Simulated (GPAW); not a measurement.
# Screening of a field by Al2SeTe monolayer

Wanted: the out-of-plane polarisability of Al2SeTe monolayer.

Method: GPAW, PAW setups; layer in a repeated cell with vacuum, relaxation of atoms and in-plane cell, in the first sound run; inputs show where later runs differ, in GPAW 26.7.0.

### Step 1. The structure

The cell holds 4 atoms: 1 Te, 2 Al and 1 Se. Its edges and angles: a = 3.947 Å, b = 3.947 Å, c = 20.585 Å, α = 90.0°, β = 90.0°, γ = 120.0°. Vacuum lies along c.

### Step 2. Relaxation

The atoms are relaxed first, since the surface dipole, and with it the work function, follows the positions of the outer layers.

run.py reads:

```python
import json
import numpy as np
from ase import Atoms
from ase.filters import FrechetCellFilter
from ase.optimize import BFGS
from gpaw import GPAW, PW

slab = Atoms(
    ['Te', 'Al', 'Al', 'Se'],
    positions=[
        [-0.00000, 2.27869, 8.00000],
        [0.00000, 0.00000, 9.29305],
        [0.00000, 0.00000, 11.71305],
        [-0.00000, 2.27869, 12.58552]],
    cell=[[3.9468, 0.0, 0.0], [-1.9734, 3.41803, 0.0], [0.0, 0.0, 20.5855]],
    pbc=[True, True, True])

slab.calc = GPAW(mode=PW(600), xc='PBE', kpts={'size': (9, 9, 1), 'gamma': True},
                 occupations={'name': 'fermi-dirac', 'width': 0.05}, nbands='200%',
                 convergence={'density': 1e-05}, maxiter=200,
                 symmetry={'tolerance': 1e-3}, txt='slab.txt')
result = {}
# The in-plane cell is free; stress needs a cell that repeats along all three vectors
path = []
opt = BFGS(FrechetCellFilter(slab, mask=[1, 1, 0, 0, 0, 1]), maxstep=0.2)
opt.attach(lambda: path.append((slab.get_potential_energy(), slab.positions.tolist(), slab.get_forces().tolist())))
result['relaxed'] = bool(opt.run(fmax=0.02, steps=45))
result['path'] = path
result['cell'] = slab.cell.tolist()
print('in-plane lattice', slab.cell.cellpar().round(4)[[0, 1, 5]])
energy = slab.get_potential_energy()
fermi = slab.calc.get_fermi_level()
v = slab.calc.get_electrostatic_potential().mean((0, 1)) - fermi
n = slab.calc.get_pseudo_density().mean((0, 1))
L = slab.cell[2, 2]
z = np.arange(len(v)) * L / len(v)
low, high = slab.positions[:, 2].min(), slab.positions[:, 2].max()
below, above = np.interp([low - 5.8, high + 5.8], z, v)
slopes = [np.interp(x, z, np.gradient(v, z)) for x in (low - 5.8, high + 5.8)]
eps = np.array([[slab.calc.get_eigenvalues(k, s) for k in range(len(slab.calc.get_ibz_k_points()))]
                for s in range(slab.calc.get_number_of_spins())]) - fermi
top, bottom = eps[eps < 0].max(), eps[eps > 0].min()
dipole = slab.get_dipole_moment()[2]
print(f'energy {energy:.4f} eV, Fermi level {fermi:.4f} eV, dipole {dipole:.5f} e A')
print(f'potential 5.8 A off the faces, from the Fermi level: lower {below:.4f} eV, upper {above:.4f} eV')
print(f'slope of the potential there: lower {slopes[0]:.5f}, upper {slopes[1]:.5f} eV/A')
print(f'nearest levels on the mesh: {top:.4f} and {bottom:.4f} eV')
print('magnetic moment', round(slab.get_magnetic_moment(), 3))
result.update(energy=energy, fermi=fermi, dipole=dipole, below=below, above=above, slopes=slopes, edges=[top, bottom],
              z=z.tolist(), v=v.tolist(), n=n.tolist(), positions=slab.positions.tolist(),
              forces=slab.get_forces(apply_constraint=False).tolist(), moments=slab.get_magnetic_moments().tolist())
json.dump(result, open('result.json', 'w'))
```

Command:

```sh
$ OMP_NUM_THREADS=1 OPENBLAS_NUM_THREADS=1 python run.py
```

The program printed:

```text
Step          Energy          fmax
BFGS:    0      -15.982107        1.252400
BFGS:    1      -16.022843        1.128536
BFGS:    2      -16.191810        0.358892
BFGS:    3      -16.197084        0.319532
BFGS:    4      -16.207458        0.240810
BFGS:    5      -16.215758        0.232818
BFGS:    6      -16.221203        0.187864
BFGS:    7      -16.224170        0.234209
BFGS:    8      -16.227502        0.207126
BFGS:    9      -16.230337        0.124237
BFGS:   10      -16.231720        0.088046
BFGS:   11      -16.232049        0.050495
BFGS:   12      -16.232123        0.022306
BFGS:   13      -16.232146        0.006695
in-plane lattice [  3.9498   3.9498 120.    ]
energy -16.2321 eV, Fermi level -0.8948 eV, dipole -0.02021 e A
potential 5.8 A off the faces, from the Fermi level: lower 4.5450 eV, upper 4.5965 eV
slope of the potential there: lower -0.01300, upper -0.01303 eV/A
nearest levels on the mesh: -0.8349 and 0.8848 eV
magnetic moment 0.0
```

Wall time 8.8 min (1 thread of Arm Neoverse V1, shared host); peak memory 0.46 GiB.

This step gave:

- dipole along the normal: -0.02021 e·Å
- levels nearest the Fermi level on the mesh: -0.8349, 0.8848 eV from the Fermi level

Electrostatic potential energy of an electron (without an applied field's), less the Fermi level, planar mean against z:

```
z (Å)  electrostatic potential energy of an electron (without an applied field's), less the Fermi level, planar mean (eV)
    0                                                                                                                4.57
    1                                                                                                                4.56
    2                                                                                                                4.55
    3                                                                                                                4.53
    4                                                                                                                4.52
    5                                                                                                                4.49
    6                                                                                                                4.16
    7                                                                                                              -0.739
    8                                                                                                               -15.2
    9                                                                                                               -7.57
   10                                                                                                               0.506
   11                                                                                                              -0.153
   12                                                                                                               -8.26
   13                                                                                                               -12.8
   14                                                                                                                3.30
   15                                                                                                                4.57
   16                                                                                                                4.63
   17                                                                                                                4.62
   18                                                                                                                4.60
   19                                                                                                                4.59
   20                                                                                                                4.58
```

The pseudo valence density, planar mean oscillates, so the rows of the table below give means over windows of 1 Å about each position, cut where the curve ends. Its maxima inside the range that stand out by 2 % of the span (Å: e/Å³): 7.4: 0.243, 8.4: 0.320, 12.4: 0.349, 13.2: 0.287. Its minima: 7.7: 0.115, 10.5: 0.0869, 12.9: 0.179.

Pseudo valence density, planar mean against z; means over each step:

z (Å), pseudo valence density, planar mean (e/Å³) and a bar:
```
        3      0.000 
        4      0.000 
        5      0.001 
        6      0.020 ##
        7      0.165 ####################
        8      0.211 #########################
        9      0.179 ######################
       10      0.094 ###########
       11      0.098 ############
       12      0.229 ############################
       13      0.248 ##############################
       14      0.083 ##########
       15      0.005 #
       16      0.000 
       17      0.000
```

The relaxation lowered the energy of the cell by 0.250 eV (energies extrapolated to zero smearing; the optimiser's log prints free energies). The largest force left on a free atom is 0.0067 eV/Å.

### Step 3. Plane waves, PBE

With the geometry fixed, the planar mean of the potential gives the vacuum level on each side.

This step: GPAW, PAW setups; slab in vacuum (GPAW 26.7.0).

The cell differs from the one that the last finished run ended in (c 20.585 → 21.026 Å).

run.py, as its differences from that of step 2:

```diff
@@ -3,4 +3,2 @@
 from ase import Atoms
-from ase.filters import FrechetCellFilter
-from ase.optimize import BFGS
 from gpaw import GPAW, PW
@@ -10,22 +8,15 @@
     positions=[
-        [-0.00000, 2.27869, 8.00000],
-        [0.00000, 0.00000, 9.29305],
-        [0.00000, 0.00000, 11.71305],
-        [-0.00000, 2.27869, 12.58552]],
-    cell=[[3.9468, 0.0, 0.0], [-1.9734, 3.41803, 0.0], [0.0, 0.0, 20.5855]],
-    pbc=[True, True, True])
+        [-0.00000, 2.28042, 8.00000],
+        [0.00000, -0.00000, 9.35798],
+        [-0.00000, -0.00000, 11.93686],
+        [-0.00000, 2.28042, 13.02598]],
+    cell=[[3.9498, -0.0, 0.0], [-1.9749, 3.42063, 0.0], [0.0, 0.0, 21.026]],
+    pbc=[True, True, False])
 
-slab.calc = GPAW(mode=PW(600), xc='PBE', kpts={'size': (9, 9, 1), 'gamma': True},
+slab.calc = GPAW(mode=PW(400), xc='PBE', kpts={'size': (9, 9, 1), 'gamma': True},
                  occupations={'name': 'fermi-dirac', 'width': 0.05}, nbands='200%',
                  convergence={'density': 1e-05}, maxiter=200,
+                 poissonsolver={'dipolelayer': 'xy'},
                  symmetry={'tolerance': 1e-3}, txt='slab.txt')
 result = {}
-# The in-plane cell is free; stress needs a cell that repeats along all three vectors
-path = []
-opt = BFGS(FrechetCellFilter(slab, mask=[1, 1, 0, 0, 0, 1]), maxstep=0.2)
-opt.attach(lambda: path.append((slab.get_potential_energy(), slab.positions.tolist(), slab.get_forces().tolist())))
-result['relaxed'] = bool(opt.run(fmax=0.02, steps=45))
-result['path'] = path
-result['cell'] = slab.cell.tolist()
-print('in-plane lattice', slab.cell.cellpar().round(4)[[0, 1, 5]])
 energy = slab.get_potential_energy()
```

The program printed:

```text
energy -16.2110 eV, Fermi level -0.9709 eV, dipole -0.01346 e A
potential 5.8 A off the faces, from the Fermi level: lower 4.4820 eV, upper 4.6592 eV
slope of the potential there: lower 0.00000, upper -0.00002 eV/A
nearest levels on the mesh: -0.8390 and 0.8845 eV
magnetic moment 0.0
```

Run time: 24 s. Hardware: 1 thread; peak memory 0.21 GiB.

Numbers from this step:

```
dipole along the normal                    : -0.01346 e·Å
levels nearest the Fermi level on the mesh : -0.8390, 0.8845 eV from the Fermi level
upper work function                        : 4.659 eV
lower work function                        : 4.482 eV
upper ionisation energy                    : 5.498 eV
```

Table of electrostatic potential energy of an electron (without an applied field's), less the Fermi level, planar mean by z:

```
z (Å)  electrostatic potential energy of an electron (without an applied field's), less the Fermi level, planar mean (eV)
  0.0                                                                                                                4.57
  0.5                                                                                                                4.48
  1.0                                                                                                                4.48
  1.5                                                                                                                4.48
  2.0                                                                                                                4.48
  2.5                                                                                                                4.48
  3.0                                                                                                                4.48
  3.5                                                                                                                4.48
  4.0                                                                                                                4.48
  4.5                                                                                                                4.48
  5.0                                                                                                                4.47
  5.5                                                                                                                4.43
  6.0                                                                                                                4.28
  6.5                                                                                                                3.66
  7.0                                                                                                                1.25
  7.5                                                                                                               -6.76
  8.0                                                                                                               -16.4
  8.5                                                                                                               -9.39
  9.0                                                                                                               -6.72
  9.5                                                                                                               -6.95
 10.0                                                                                                               -1.12
 10.5                                                                                                                2.03
 11.0                                                                                                                1.15
 11.5                                                                                                               -3.73
 12.0                                                                                                               -8.44
 12.5                                                                                                               -8.83
 13.0                                                                                                               -15.1
 13.5                                                                                                               -4.55
 14.0                                                                                                                2.33
 14.5                                                                                                                4.12
 15.0                                                                                                                4.54
 15.5                                                                                                                4.63
 16.0                                                                                                                4.65
 16.5                                                                                                                4.66
 17.0                                                                                                                4.66
 17.5                                                                                                                4.66
 18.0                                                                                                                4.66
 18.5                                                                                                                4.66
 19.0                                                                                                                4.66
 19.5                                                                                                                4.66
 20.0                                                                                                                4.66
 20.5                                                                                                                4.66
```

Table of pseudo valence density, planar mean by z:

```
z (Å)  pseudo valence density, planar mean (e/Å³)
 0.00                                           0
 0.64                                           0
 1.07                                           0
 1.72                                           0
 2.15                                           0
 2.79                                      1.3e-6
 3.43                                      6.7e-6
 3.86                                      2.2e-5
 4.51                                      1.3e-4
 5.15                                      8.0e-4
 5.58                                     0.00264
 6.22                                      0.0161
 6.65                                      0.0517
 7.29                                       0.213
 7.94                                       0.107
 8.37                                       0.280
 9.01                                       0.218
 9.65                                       0.101
10.08                                      0.0959
10.73                                      0.0872
11.16                                      0.0955
11.80                                       0.116
12.44                                       0.327
12.87                                       0.247
13.52                                       0.271
14.16                                      0.0672
14.59                                      0.0195
15.23                                     0.00291
15.66                                      8.3e-4
16.31                                      1.3e-4
16.95                                      2.0e-5
17.38                                      5.2e-6
18.02                                      1.9e-6
18.67                                     -4.9e-7
19.09                                     -5.3e-7
19.74                                      5.1e-7
20.17                                      4.4e-7
20.81                                           0
```

The layer is gapped, so the Fermi level lies somewhere inside the gap, set by smearing and numerics, and these work functions are no property of the material; the band edges below the vacuum level are. The potential is flat to 2.1e-5 eV/Å where it is read, so the vacuum is wide enough.

(Part 1 of 3 ends here.)

[Logs are printed without paths, hosts, clocks, repeated set-up lines and the standing remarks that a program may print on its own settings, such as how far it seeks lower states.]

[Hosts, paths, dates, database ids (printed as entryN), source tags and the programs' standing remarks are cut or masked in the printed files.]
